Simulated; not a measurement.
Entries from a set of simulations; values are calculated unless marked as measured. Some values are withheld and marked by numbers in brackets.

**Structural relaxation of C(100)/AlN(10-10) interface (192 atoms)**

The cell holds 192 atoms: 136 C, 28 Al and 28 N. Cell: a = 13.476 Å, b = 7.995 Å, c = 13.269 Å, α = 89.0°, β = 91.7°, γ = 85.7°. It derives from C and AlN. diamond-structure C(100), 4 repeat layers, 17 surface cells, strained +0.26 and -0.02 %; wurtzite AlN(10-10), 2 layers, 7 cells, -0.26 and +0.02 %; outer planes 1.98 A apart and 2.06 A at the second interface of the periodic stack, displaced by a Gaussian of 0.02 A; then relaxed. Regions: C, 136 atoms (136 C); AlN, 56 atoms (28 Al and 28 N). The structure's axis is c.

```yaml
method: Kohn-Sham DFT, PBE, PAW (set soft_2), plane waves
program: unnamed code
settings_of_one_run: cutoff 420 eV, 1×2×1 k-mesh, Gaussian occupations, smearing width 0.05 eV, threads 4, repeats 1×1×1
cost: 3 runs, 28 min in all on 4 threads of Arm Neoverse V2, shared host (the runs of this entry)
notes: The program’s warnings: slots ram shed. 4 levels are partly filled by over 2 % (on the run’s k-points), and the list of levels jumps by 0.51 eV between -0.53 and -0.02 eV: the Fermi level sits among few, sparse states, as at a band edge, among defect levels or in a metal whose levels bunch into shells on a coarse mesh. The host structure and its lattice constant were typed by rule, without a check against the phase diagram.
energy_change_in_the_relaxation: [1]
r_m_s_displacement: 0.322 Å
largest_displacement: 0.826 Å
free_energy_per_atom: -312.0479 eV/atom
density: 3.242 g/cm³
pressure: 0.002321 GPa
r_m_s_force_component: 0.00243 eV/Å
wall_time_of_the_3_dft_runs: 28 min
```

Fill in the bracketed values.

[1] energy change in the relaxation (C(100)/AlN(10-10) interface): -238.4 meV/atom. Relaxation lowers the energy by 238 meV/atom and moves atoms by 0.32 Å r.m.s.; the r.m.s. force component goes from 1.1 to 0.0024 eV/Å, the pressure goes from -5.2 to 0.0023 GPa. Displacements are taken in the final cell, so they leave out its strain.

[Logs are printed without paths, hosts, clocks, repeated set-up lines and the standing remarks that a program may print on its own settings, such as how far it seeks lower states.]

[Hosts, paths, dates, database ids (printed as entryN), source tags and the programs' standing remarks are cut or masked in the printed files.]
